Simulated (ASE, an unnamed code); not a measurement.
## Fluorite-type Na2S, size series (2256 atoms): from recipe to cell

The cell is an input for a DFT calculation. Recipe: antifluorite-type Na2S (a = 6.54 Å), 2 x 2 x 47 conventional cells; every coordinate displaced by a Gaussian of 0.03 Å.

A script for it:

build.py (ASE 3.29.0):

```python
from ase.build import bulk

u = bulk('SNa2', 'fluorite', a=6.54, cubic=True)
atoms = u.repeat([2, 2, 47])
atoms.rattle(0.03, seed=10078)
atoms.wrap()
atoms.write('structure.xyz')
print(atoms.get_chemical_formula(), len(atoms), 'atoms; cell', atoms.cell.cellpar().round(3))
```

```console
$ python build.py
Na1504S752 2256 atoms; cell [ 13.08  13.08 307.38  90.    90.    90.  ]
```

The cell holds 2256 atoms: 752 S and 1504 Na. Cell: a = 13.080 Å, b = 13.080 Å, c = 307.380 Å, α = 90.0°, β = 90.0°, γ = 90.0°. It derives from Na2S (antifluorite-type), repeated 2×2×47.

Bonds by pair of elements; cutoffs follow the first minimum of g(r), held within bounds set by covalent radii, and pairs that aren't listed don't count as bonded:

```
pair A-B  cutoff (Å)  bonds  mean length (Å)  spread (Å)  shortest (Å)  B about A  A about B
    Na-S        3.33   6016             2.83       0.043          2.68          4          8
```

How many atoms have how many bonded neighbours:

```
element  mean     4    8
     Na     4  1504    0
      S     8     0  752
```

Measured cost of the runs behind these results (Na2S, 2256 atoms), on shared hosts:

| program | run | level | k-mesh | cutoff | hardware | wall time |
| --- | --- | --- | --- | --- | --- | --- |
| ASE | building the cell | – | – | – | 1 thread of Intel Xeon at 2.80GHz (Skylake/Cascade Lake) | 0.91 s |
| unnamed code | SCF | LDA, medium-accuracy support functions | 1×1×1 | 420 eV | 1 × NVIDIA GB200 with 32 threads of Arm Neoverse V2 | 53 s |

[Logs are printed without paths, hosts, clocks, repeated set-up lines and the standing remarks that a program may print on its own settings, such as how far it seeks lower states.]

[Hosts, paths, dates, database ids (printed as entryN), source tags and the programs' standing remarks are cut or masked in the printed files.]
